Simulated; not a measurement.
**Pd(100) / 4 layers LiH / Pd(100): current against voltage**

How much leaks through the barrier in Pd(100) / 4 layers LiH / Pd(100)?

Main program and level: unnamed code; plane-wave DFT, PBE+D3(BJ), PAW files; relaxation of a short slab with its lowest layers held; PAW set soft_1, in the first sound run; inputs show where later runs differ.

### 1. The starting structure

The cell holds 16 atoms: 8 Pd, 4 H and 4 Li. Its edges and angles: a = 2.751 Å, b = 2.751 Å, c = 36.949 Å, α = 90.0°, β = 90.0°, γ = 90.0°. It derives from LiH and Pd. Vacuum lies along c.

### 2. Relaxing the junction's middle

The distances at the junction aren't known in advance. A short slab of four layers a side finds them cheaply; its lowest layers are held. D3(BJ) dispersion is added in case the barrier binds weakly; it also acts between the metal's atoms, where it tends to overbind.

a

input.yaml reads:

```yaml
crystal:
  lattice:
    - [2.7505039575, 0.0, 0.0]
    - [0.0, 2.7505039575, 0.0]
    - [0.0, 0.0, 36.9485978492]
  atoms:
    - { symbol: Pd, position: [0.5, 0.5, 0.1623877589] }
    - { symbol: Pd, position: [0.0, 0.0, 0.215025751] }
    - { symbol: Pd, position: [0.5, 0.5, 0.267663743] }
    - { symbol: Pd, position: [0.0, 0.0, 0.3203017351] }
    - { symbol: H, position: [0.0, 0.0, 0.3724079608] }
    - { symbol: Li, position: [0.5, 0.5, 0.3724079608] }
    - { symbol: H, position: [0.5, 0.5, 0.4304046938] }
    - { symbol: Li, position: [0.0, 0.0, 0.4304046938] }
    - { symbol: H, position: [0.0, 0.0, 0.4884014268] }
    - { symbol: Li, position: [0.5, 0.5, 0.4884014268] }
    - { symbol: H, position: [0.5, 0.5, 0.5463981598] }
    - { symbol: Li, position: [0.0, 0.0, 0.5463981598] }
    - { symbol: Pd, position: [0.5, 0.5, 0.5985043855] }
    - { symbol: Pd, position: [0.0, 0.0, 0.6511423775] }
    - { symbol: Pd, position: [0.5, 0.5, 0.7037803696] }
    - { symbol: Pd, position: [0.0, 0.0, 0.7564183616] }
kpoints:
  mp_grid: { grid: [9, 9, 1] }
hamiltonian:
  xc: pbe
  dispersion: d3bj
  pseudopotentials: { kind: paw, paw: { folder: soft_1 } }
scf:
  occupations: { method: fermi_dirac, width: 0.1 }
relax:
  f_tol: 0.03
  max_steps: 80
  constraints: [{ sites: [0, 1] }]
output:
  write_potential: true
  write_density: true
  volumetric_format: npy
```

The run is started by

```bash
dft run input.yaml --threads 4 --pin off --max-ram 15360MiB --backend cpu --events-out ev --progress --plain --runs-dir out
```

Numbers of over 12 decimals in the logs are rounded to 6 here.

Output:

```text
Warning: crystal.symmetry: narrowed to the stabiliser of the relax constraints — unitary ops 16 → 8; lowered at sites 0, 1, 14, 15 (the operations that carried what is held of a site onto what its image site leaves free; the constrained walk keeps no symmetry that its constraints do not admit)
Engine: dft, aarch64-unknown-linux-gnu
Pseudopotentials: kind: paw
Pseudopotential: Pd, paw, valence charge 18, recommended cutoff 420 eV (normal), soft_1/Pd.paw
Pseudopotential: H, paw, valence charge 1, recommended cutoff 420 eV (normal), soft_1/H.paw
Pseudopotential: Li, paw, valence charge 3, recommended cutoff 420 eV (normal), soft_1/Li.paw
Functional definition: PBE
  parameter kappa = 0.804
  parameter beta = 0.066725
  exchange = pbe_x(kappa = kappa, mu = beta*pi^2/3)
  correlation = pbe_c(beta = beta)
Crystal: 16 atoms, lattice volume = 279.526 Å³
Basis set: ecut = 420 eV, 5567 PW (Γ), exchange–correlation on 40×40×500 points (8 copies of the dense FFT grid, shifted against one another)
Bands: 96, of which v1, the nominal top of the filled ones, is band 80 counted from 1 (79 counted from 0)
Symmetry: 8 space group operations
k-points: 15 of 81
Non-local potential: Pd, projectors of the file, l = 0: 2, l = 1: 2, l = 2: 2, l = 3: 1
Non-local potential: H, projectors of the file, l = 0: 2, l = 1: 1
Non-local potential: Li, projectors of the file, l = 0: 3, l = 1: 2, l = 2: 1
PAW form: soft (Blöchl's): semilocal exchange-correlation on the pseudo side does not see the compensation charge
PAW one-centre angular grid: Pd, 590 points (default); XC on 64 Gauss nodes
PAW one-centre angular grid: H, 110 points (default); XC on 64 Gauss nodes
PAW one-centre angular grid: Li, 110 points (default); XC on 96 Gauss nodes
Initial density: superposition of atomic densities (neutral atoms: chi_scale 0, normalization atom)
Initial wavefunctions: pseudopotential atomic-orbital guess
Functional: x = pbe(κ = 0.804, μ = 0.219515), c = pbe(β = 0.066725)
SCF iter   1: F=—  HF=-56701.761837 eV  |F-HF|=—  |Δ(HF+E_count)|=         —  Δρ=1.92e-1  dr2=1.82e3  ethr=3.10e-3  ⟨swp⟩=11.2  Hψ=6970  notcnv=0
preconditioner: auto → LDOS  [metal: Δε(μ)=0.009 eV  Ē_g=5.337 eV  σ=0.100 eV  W_gap=0.02  n_scr=72 (ndim 8)  ℏωp=20.8 eV  f_vac=0.329  D(μ)=14.60/eV (n_scr^D=136)  β→1.0]
SCF iter   2: F=—  HF=-56685.825018 eV  |F-HF|=—  |Δ(HF+E_count)|=    1.59e1  Δρ=1.30e-1  dr2=6.29e1  ethr=3.10e-3  ⟨swp⟩=4.0  Hψ=4025  notcnv=0  defer=11
SCF iter   3: F=—  HF=-56673.683672 eV  |F-HF|=—  |Δ(HF+E_count)|=    1.21e1  Δρ=2.91e-2  dr2=5.36e0  ethr=3.10e-3  ⟨swp⟩=3.1  Hψ=3812  notcnv=0  defer=53
SCF iter   4: F=—  HF=-56673.312196 eV  |F-HF|=—  |Δ(HF+E_count)|=   3.71e-1  Δρ=9.61e-3  dr2=1.98e0  ethr=3.10e-3  ⟨swp⟩=2.6  Hψ=2458  notcnv=0  defer=45
SCF iter   5: F=—  HF=-56673.237046 eV  |F-HF|=—  |Δ(HF+E_count)|=   7.51e-2  Δρ=5.19e-3  dr2=4.56e-1  ethr=1.24e-3  ⟨swp⟩=2.5  Hψ=1573  notcnv=0  defer=47
SCF iter   6: F=—  HF=-56673.196553 eV  |F-HF|=—  |Δ(HF+E_count)|=   4.05e-2  Δρ=3.72e-3  dr2=1.56e-1  ethr=2.85e-4  ⟨swp⟩=2.3  Hψ=1894  notcnv=0  defer=54
SCF iter   7: F=—  HF=-56673.192748 eV  |F-HF|=—  |Δ(HF+E_count)|=   3.81e-3  Δρ=1.29e-3  dr2=4.60e-2  ethr=9.75e-5  ⟨swp⟩=1.8  Hψ=1735  notcnv=0  defer=54
SCF iter   8: F=—  HF=-56673.191466 eV  |F-HF|=—  |Δ(HF+E_count)|=   1.28e-3  Δρ=7.26e-4  dr2=8.65e-3  ethr=2.87e-5  ⟨swp⟩=1.7  Hψ=1756  notcnv=0  defer=54
SCF iter   9: F=—  HF=-56673.190644 eV  |F-HF|=—  |Δ(HF+E_count)|=   8.22e-4  Δρ=4.15e-4  dr2=2.20e-3  ethr=5.40e-6  ⟨swp⟩=1.7  Hψ=1487  notcnv=0  defer=54
SCF iter  10: F=—  HF=-56673.190556 eV  |F-HF|=—  |Δ(HF+E_count)|=   8.75e-5  Δρ=2.19e-4  dr2=3.13e-4  ethr=1.38e-6  ⟨swp⟩=1.7  Hψ=1683  notcnv=0  defer=54
SCF iter  11: F=—  HF=-56673.190548 eV  |F-HF|=—  |Δ(HF+E_count)|=   8.59e-6  Δρ=9.66e-5  dr2=6.79e-5  ethr=1.95e-7  ⟨swp⟩=1.7  Hψ=1721  notcnv=0  defer=54
SCF iter  12: F=-56673.190544 eV  HF=-56673.190548 eV  |F-HF|=3.58e-6  |Δ(HF+E_count)|=   3.15e-7  Δρ=3.01e-5  dr2=4.85e-6  ethr=1.41e-8  ⟨swp⟩=11.9  Hψ=13300  notcnv=0
SCF 1 converged in 12 iterations: F = -56673.190544 eV  dr2 = 4.85e-6
  greatest PAW one-centre occupation: 1.000 electrons in one spin orbital (limit 2), on the Li atom at site 5 (counted from 0), in its partial waves of l = 0
relax step   1: F+E_penalty+E_count = -56673.19054430 eV  Δ(F+E_penalty+E_count) = +0.000e0 eV  max|allowed force component| = 1.078e0 eV/Å  Δτ_max = 0.0000 Å  (12 SCF iters, dr2 threshold 2.25e-5 eV, accepted)
Initial density: handed on by an earlier stage of this run
Initial wavefunctions: those handed on with the density
iter 1 solved again at ethr=2.13e-3 eV; its pass at ethr=3.10e-3 eV (dr2=3.41e0 eV) is discarded
SCF iter   1: F=—  HF=-56673.512601 eV  |F-HF|=—  |Δ(HF+E_count)|=         —  Δρ=1.58e-2  dr2=3.20e0  ethr=2.13e-3  ⟨swp⟩=1.0  Hψ=5492  notcnv=0  defer=45
preconditioner: auto → LDOS  [metal: Δε(μ)=0.017 eV  Ē_g=6.728 eV  σ=0.100 eV  W_gap=0.04  n_scr=72 (ndim 8)  ℏωp=20.8 eV  f_vac=0.325  D(μ)=14.48/eV (n_scr^D=128)  β→1.0]
SCF iter   2: F=—  HF=-56673.463292 eV  |F-HF|=—  |Δ(HF+E_count)|=   4.93e-2  Δρ=7.74e-3  dr2=2.40e-1  ethr=2.00e-3  ⟨swp⟩=2.0  Hψ=2075  notcnv=0  defer=46
SCF iter   3: F=—  HF=-56673.416033 eV  |F-HF|=—  |Δ(HF+E_count)|=   4.73e-2  Δρ=3.48e-3  dr2=1.51e-1  ethr=1.50e-4  ⟨swp⟩=2.1  Hψ=2922  notcnv=0  defer=63
SCF iter   4: F=—  HF=-56673.399716 eV  |F-HF|=—  |Δ(HF+E_count)|=   1.63e-2  Δρ=1.46e-3  dr2=2.21e-2  ethr=9.45e-5  ⟨swp⟩=2.1  Hψ=1937  notcnv=0  defer=63
SCF iter   5: F=—  HF=-56673.397880 eV  |F-HF|=—  |Δ(HF+E_count)|=   1.84e-3  Δρ=4.98e-4  dr2=3.32e-3  ethr=1.38e-5  ⟨swp⟩=1.9  Hψ=1599  notcnv=0  defer=63
SCF iter   6: F=—  HF=-56673.397731 eV  |F-HF|=—  |Δ(HF+E_count)|=   1.49e-4  Δρ=2.76e-4  dr2=6.45e-4  ethr=2.08e-6  ⟨swp⟩=1.9  Hψ=1841  notcnv=0  defer=62
SCF iter   7: F=—  HF=-56673.397729 eV  |F-HF|=—  |Δ(HF+E_count)|=   2.52e-6  Δρ=1.23e-4  dr2=1.99e-4  ethr=4.03e-7  ⟨swp⟩=1.7  Hψ=1462  notcnv=0  defer=62
SCF iter   8: F=-56673.397709 eV  HF=-56673.397724 eV  |F-HF|=1.53e-5  |Δ(HF+E_count)|=   4.62e-6  Δρ=3.46e-5  dr2=1.68e-5  ethr=4.54e-8  ⟨swp⟩=11.1  Hψ=12346  notcnv=0
SCF 2 converged in 8 iterations: F = -56673.397709 eV  dr2 = 1.68e-5
  greatest PAW one-centre occupation: 1.000 electrons in one spin orbital (limit 2), on the Li atom at site 11 (counted from 0), in its partial waves of l = 0
relax step   2: F+E_penalty+E_count = -56673.39770874 eV  Δ(F+E_penalty+E_count) = -2.072e-1 eV  max|allowed force component| = 2.334e-1 eV/Å  Δτ_max = 0.1919 Å  (8 SCF iters, dr2 threshold 7.26e-5 eV, accepted)
[...]
SCF iter   4: F=—  HF=-56673.441139 eV  |F-HF|=—  |Δ(HF+E_count)|=   4.31e-2  Δρ=1.27e-3  dr2=8.09e-3  ethr=1.54e-4  ⟨swp⟩=2.0  Hψ=2444  notcnv=0  defer=56
SCF iter   5: F=—  HF=-56673.440159 eV  |F-HF|=—  |Δ(HF+E_count)|=   9.80e-4  Δρ=5.53e-4  dr2=4.36e-3  ethr=5.05e-6  ⟨swp⟩=2.0  Hψ=2030  notcnv=0  defer=56
SCF iter   6: F=—  HF=-56673.440031 eV  |F-HF|=—  |Δ(HF+E_count)|=   1.28e-4  Δρ=3.26e-4  dr2=7.06e-4  ethr=2.73e-6  ⟨swp⟩=1.5  Hψ=1500  notcnv=0  defer=56
SCF iter   7: F=—  HF=-56673.439804 eV  |F-HF|=—  |Δ(HF+E_count)|=   2.27e-4  Δρ=1.22e-4  dr2=9.03e-5  ethr=4.41e-7  ⟨swp⟩=2.0  Hψ=1928  notcnv=0  defer=56
SCF iter   8: F=—  HF=-56673.439815 eV  |F-HF|=—  |Δ(HF+E_count)|=   1.13e-5  Δρ=5.58e-5  dr2=2.53e-5  ethr=5.64e-8  ⟨swp⟩=2.1  Hψ=2053  notcnv=0  defer=56
SCF iter   9: F=—  HF=-56673.439814 eV  |F-HF|=—  |Δ(HF+E_count)|=   1.14e-6  Δρ=3.09e-5  dr2=6.74e-6  ethr=1.58e-8  ⟨swp⟩=2.0  Hψ=1987  notcnv=0  defer=56
SCF iter  10: F=-56673.439813 eV  HF=-56673.439814 eV  |F-HF|=1.42e-6  |Δ(HF+E_count)|=   1.24e-7  Δρ=1.79e-5  dr2=1.72e-6  ethr=2.13e-9  ⟨swp⟩=11.3  Hψ=11182  notcnv=0
SCF 3 converged in 10 iterations: F = -56673.439813 eV  dr2 = 1.72e-6
relax step   3: F+E_penalty+E_count = -56673.43981255 eV  Δ(F+E_penalty+E_count) = -4.210e-2 eV  max|allowed force component| = 3.075e-1 eV/Å  Δτ_max = 0.1942 Å  (10 SCF iters, dr2 threshold 3.41e-6 eV, accepted)
[...]
relax step   4: F+E_penalty+E_count = -56673.49218607 eV  Δ(F+E_penalty+E_count) = -5.237e-2 eV  max|allowed force component| = 8.100e-2 eV/Å  Δτ_max = 0.2000 Å  (10 SCF iters, dr2 threshold 5.91e-6 eV, accepted)
[...]
relax step   5: F+E_penalty+E_count = -56673.52197035 eV  Δ(F+E_penalty+E_count) = -2.978e-2 eV  max|allowed force component| = 3.744e-2 eV/Å  Δτ_max = 0.1981 Å  (13 SCF iters, accepted)
[...]
relax step   6: F+E_penalty+E_count = -56673.53385878 eV  Δ(F+E_penalty+E_count) = -1.189e-2 eV  max|allowed force component| = 6.805e-2 eV/Å  Δτ_max = 0.1957 Å  (12 SCF iters, accepted)
[...]
relax step   7: F+E_penalty+E_count = -56673.53477498 eV  Δ(F+E_penalty+E_count) = -9.162e-4 eV  max|allowed force component| = 5.725e-2 eV/Å  Δτ_max = 0.1340 Å  (10 SCF iters, dr2 threshold 9.89e-7 eV, accepted)
[...]
relax step   8: F+E_penalty+E_count = -56673.53663330 eV  Δ(F+E_penalty+E_count) = -1.858e-3 eV  max|allowed force component| = 1.813e-2 eV/Å  Δτ_max = 0.0578 Å  (9 SCF iters, dr2 threshold 2.32e-6 eV, accepted)
iter 1 solved again at ethr=3.78e-10 eV; its pass at ethr=3.10e-3 eV (dr2=6.05e-7 eV) is discarded
SCF iter   1: F=—  HF=-56673.536391 eV  |F-HF|=—  |Δ(HF+E_count)|=         —  Δρ=9.15e-6  dr2=6.07e-7  ethr=3.78e-10  ⟨swp⟩=1.1  Hψ=3453  notcnv=0  defer=58
preconditioner: auto → LDOS  [metal: Δε(μ)=0.016 eV  Ē_g=6.874 eV  σ=0.100 eV  W_gap=0.04  n_scr=72 (ndim 8)  ℏωp=20.8 eV  f_vac=0.348  D(μ)=15.51/eV (n_scr^D=136)  β→1.0]
SCF iter   2: F=—  HF=-56673.536634 eV  |F-HF|=—  |Δ(HF+E_count)|=   2.43e-4  Δρ=5.88e-6  dr2=1.82e-7  ethr=3.78e-10  ⟨swp⟩=2.1  Hψ=2491  notcnv=0  defer=58
SCF iter   3: F=-56673.536634 eV  HF=-56673.536634 eV  |F-HF|=5.63e-8  |Δ(HF+E_count)|=   2.93e-8  Δρ=3.43e-6  dr2=9.79e-8  ethr=6.25e-11  ⟨swp⟩=9.8  Hψ=9803  notcnv=0
SCF 9 converged in 3 iterations: F = -56673.536634 eV  dr2 = 9.79e-8
relax step   9: F+E_penalty+E_count = -56673.53663374 eV  Δ(F+E_penalty+E_count) = -4.433e-7 eV  max|allowed force component| = 1.816e-2 eV/Å  Δτ_max = 0.0000 Å  (3 SCF iters, accepted)
NSCF: frozen V_eff on 15 k-points
the band table was solved once a step of the walk had ended and its energy, with any forces and stress, was formed, with the checks that follow a solve (7081 applications of the Hamiltonian). They found nothing against the state; the energy, forces and stress were not computed again (output.eigenvalues in the input reference)
WARN: The input density's exchange-correlation potential varies sharply where the density is thin. Do not read a vacuum level from v_tot or v_xc, or from such a field of the output density. On a cell that repeats whose density bears no net charge and no dipole along the vacuum's axis use v_es (v_loc + v_h of the components); under efield.dipole_correction with no amplitude use v_es + v_field, which holds any external [...]
SCF converged after 3 iterations
Free energy (F): -56673.536634 eV
Harris-Foulkes:  -56673.536634 eV  (|F-HF|=5.63e-8)
Internal energy: -56673.050820 eV  (E = F + TS)
E sigma→0 (E₀):  -56673.293727 eV
Entropy (-TS):   -0.485813 eV (-30.363 meV/atom)
Fermi energy:    7.072257 eV
--- Per-component energies (eV) ---
  E_band       = -3204.164165
  E_kinetic    = 3717.082814
  E_local      = -214799.841499  (includes V_loc(G=0)·N_el)
  E_nonlocal   = 2891.261585
  E_hartree    = 104986.669110
  E_xc         = -1181.805082
  E_vxc        = -1496.530900  (∫ρ·V_xc dr)
  E_paw        = -30587.689308  (= ΣΔE_a)
  E_vpaw       = -3489.487325  (= ΣTr[D̂ρ^β])
  E_aug_tail   = -0.000902  (compensation charges beyond the density's cutoff)
  E_ewald      = 78307.275511
  E_disp       = -6.003049  (pairwise vdW)
  E_smearing   = -0.485813  (= −TS)
  E_closure    = 0.000000  (closes the sum)
  Σ components = -56673.536634   (vs F -56673.536634, Δ=0.00e0)
--- Forces (eV/Å), atoms counted from 1 ---
  atom   1  Pd     0.00000000     0.00000000    -0.02197671
  atom   2  Pd     0.00000000     0.00000000     0.01279693
  atom   3  Pd     0.00000000     0.00000000     0.01815764
  atom   4  Pd     0.00000000     0.00000000    -0.00674982
  atom   5  H     -0.00000000     0.00000000    -0.00217646
  atom   6  Li     0.00000000     0.00000000    -0.00179147
  atom   7  H      0.00000000     0.00000000     0.00116381
  atom   8  Li    -0.00000000     0.00000000     0.00342112
  atom   9  H     -0.00000000     0.00000000    -0.00200038
  atom  10  Li     0.00000000     0.00000000    -0.00257372
  atom  11  H      0.00000000     0.00000000     0.00235544
  atom  12  Li     0.00000000     0.00000000    -0.00009557
  atom  13  Pd     0.00000000     0.00000000    -0.00349486
  atom  14  Pd     0.00000000     0.00000000     0.00062398
  atom  15  Pd    -0.00000000     0.00000000     0.00093546
  atom  16  Pd     0.00000000     0.00000000     0.00134269
  max |Σ_I F_I| component: 6.19e-5 eV/Å
--- Band table (eV; the first three rows and the last of 15) ---
  k-point 0: bands = [... 76 lower, 6.4379, 6.6906, 6.6931, 6.8036, 7.0392, 7.0400, 7.0894, 7.0894, ... 12 higher]
  k-point 1: bands = [... 76 lower, 6.4154, 6.4531, 6.5296, 6.5333, 6.9263, 6.9267, 7.1490, 7.1493, ... 12 higher]
  k-point 2: bands = [... 76 lower, 6.3581, 6.3605, 6.3611, 6.4772, 6.8745, 6.8746, 7.1214, 7.1222, ... 12 higher]
  k-point 14: bands = [... 76 lower, 7.5263, 7.5294, 7.5466, 7.5912, 8.4751, 9.1535, 9.8062, 9.8500, ... 12 higher]
--- Relaxed structure (9 steps of the walk, 9 accepted, 0 SCFs on fresh bases) ---
  F+E_penalty+E_count = -56673.53663374 eV   max|allowed force component| = 1.816e-2 eV/Å
  atoms:
    - { symbol: Pd, position: [0.500000, 0.500000, 0.162388] }
    - { symbol: Pd, position: [0.0, 0.0, 0.215026] }
    - { symbol: Pd, position: [0.500000, 0.500000, 0.268101] }
    - { symbol: Pd, position: [0, 0.0, 0.322404] }
    - { symbol: H, position: [0, 0.0, 0.368790] }
    - { symbol: Li, position: [0.500000, 0.500000, 0.368171] }
    - { symbol: H, position: [0.500000, 0.500000, 0.420875] }
    - { symbol: Li, position: [0, 0.0, 0.421708] }
    - { symbol: H, position: [0, 0.0, 0.473978] }
    - { symbol: Li, position: [0.500000, 0.500000, 0.473136] }
    - { symbol: H, position: [0.500000, 0.500000, 0.526051] }
    - { symbol: Li, position: [0, 0.0, 0.526681] }
    - { symbol: Pd, position: [0.500000, 0.500000, 0.572436] }
    - { symbol: Pd, position: [0, 0.0, 0.626679] }
    - { symbol: Pd, position: [0.500000, 0.500000, 0.679790] }
    - { symbol: Pd, position: [0, 0.0, 0.732533] }
```

It took 2 min on 4 threads of Arm Neoverse V1, shared host; peak memory 0.97 GiB; 8.1 min of CPU time.

The steps of the relaxation:

```tsv
step	energy less that of the first step (eV)	largest force component (eV/Å)
1	0.0000	1.0776
2	-0.2072	0.2334
3	-0.2493	0.3075
4	-0.3016	0.0810
5	-0.3314	0.0374
6	-0.3433	0.0680
7	-0.3442	0.0573
8	-0.3461	0.0181
9	-0.3461	0.0182
```

The atoms that moved most (Å):

```tsv
atom	dx	dy	dz	length
Pd13	0.000	0.000	-0.963	0.963
Pd14	0.000	0.000	-0.904	0.904
Pd15	0.000	0.000	-0.886	0.886
Pd16	0.000	0.000	-0.883	0.883
H11	0.000	0.000	-0.752	0.752
Li12	0.000	0.000	-0.729	0.729
Li10	0.000	0.000	-0.564	0.564
H9	0.000	0.000	-0.533	0.533
```

Final coordinates:

```cif
data_structure
_symmetry_space_group_name_H-M 'P 1'
_symmetry_Int_Tables_number 1
_cell_length_a 2.7505
_cell_length_b 2.7505
_cell_length_c 36.9486
_cell_angle_alpha 90.000
_cell_angle_beta 90.000
_cell_angle_gamma 90.000
_cell_volume 279.53
loop_
_atom_site_label
_atom_site_type_symbol
_atom_site_fract_x
_atom_site_fract_y
_atom_site_fract_z
_atom_site_occupancy
Pd1 Pd 0.50000 0.50000 0.16239 1
Pd2 Pd 0.00000 0.00000 0.21503 1
Pd3 Pd 0.50000 0.50000 0.26810 1
Pd4 Pd 0.00000 0.00000 0.32240 1
H5 H 0.00000 0.00000 0.36879 1
Li6 Li 0.50000 0.50000 0.36817 1
H7 H 0.50000 0.50000 0.42087 1
Li8 Li 0.00000 0.00000 0.42171 1
H9 H 0.00000 0.00000 0.47398 1
Li10 Li 0.50000 0.50000 0.47314 1
H11 H 0.50000 0.50000 0.52605 1
Li12 Li 0.00000 0.00000 0.52668 1
Pd13 Pd 0.50000 0.50000 0.57244 1
Pd14 Pd 0.00000 0.00000 0.62668 1
Pd15 Pd 0.50000 0.50000 0.67979 1
Pd16 Pd 0.00000 0.00000 0.73253 1
```

Numbers from this step:

* free energy: -56673.5366 eV
* energy at zero smearing: -56673.2937 eV
* Fermi energy: 7.072 eV

The largest force component on a free atom ends at 0.018 eV/Å, under the tolerance of 0.03, after 9 steps.

(Continued in part 2 of 2.)

[Logs are printed without paths, hosts, clocks, repeated set-up lines and the standing remarks that a program may print on its own settings, such as how far it seeks lower states.]

[Hosts, paths, dates, database ids (printed as entryN), source tags and the programs' standing remarks are cut or masked in the printed files.]
